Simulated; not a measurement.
Ga2AsP (zincblende [001] superlattice), computed twice by G0W0.

The cell holds 16 atoms: 8 Ga, 4 As and 4 P. Cell: a = 3.927 Å, b = 3.927 Å, c = 22.153 Å, α = 90.0°, β = 90.0°, γ = 90.0°. It derives from GaAs. Regions: GaAs, 8 atoms (4 Ga and 4 As); GaP, 8 atoms (4 Ga and 4 P). The structure's axis is c.

```xyz
16
Lattice="3.9267 0.0000 0.0000 0.0000 3.9267 0.0000 0.0000 0.0000 22.1528" Properties=species:S:1:pos:R:3 pbc="T T T"
Ga    0.0000    0.0000    0.6644
As    1.9634    0.0000    2.1005
Ga    1.9634    1.9634    3.5347
As    0.0000    1.9634    4.9712
Ga    0.0000    0.0000    6.4078
As    1.9634    0.0000    7.8443
Ga    1.9634    1.9634    9.2808
As    0.0000    1.9634   10.7150
Ga    0.0000    0.0000   12.1511
P     1.9634    0.0000   13.4843
Ga    1.9634    1.9634   14.8190
P     0.0000    1.9634   16.1515
Ga    0.0000    0.0000   17.4842
P     1.9634    0.0000   18.8168
Ga    1.9634    1.9634   20.1493
P     0.0000    1.9634   21.4840
```

The structure was relaxed with PBEsol. The runs that relaxed it are not among those shown.

The first (start PBEsol, 4×4×1 mesh, 662 empty bands, screening to 90 eV, PAW set soft_1 files; 8 threads of Arm Neoverse V2, shared host) gave, on its mesh: starting gap 0.99 eV, G0W0 gap 1.63 eV, RPA ε∞ (mean) 21.82, 5 min.

Q: The second changes empty bands from 662 to 167 and screening cutoff (eV) from 90.0 to 36. What does it give?

It gave: starting gap 0.99 eV, G0W0 gap 1.41 eV, RPA ε∞ (mean) 22.76, 47 s. The G0W0 gap moves by −0.22 eV, +0.00 eV from the start and −0.22 eV from the correction.

Limits: not at the basis limit; no spin-orbit coupling; coarse k mesh.

[Paths, hosts, dates, memory and timing lines, banners, echoed tables and standing remarks are left out of the program output.]

[Logs are printed without paths, hosts, clocks, repeated set-up lines and the standing remarks that a program may print on its own settings, such as how far it seeks lower states.]

[Runs of the session that timed out or met a known fault of the program may be left out.]

[Cells called generated may have been cut or substituted from an entry of the Crystallography Open Database or the Materials Project.]

[Hosts, paths, dates, database ids (printed as entryN), source tags and the programs' standing remarks are cut or masked in the printed files.]
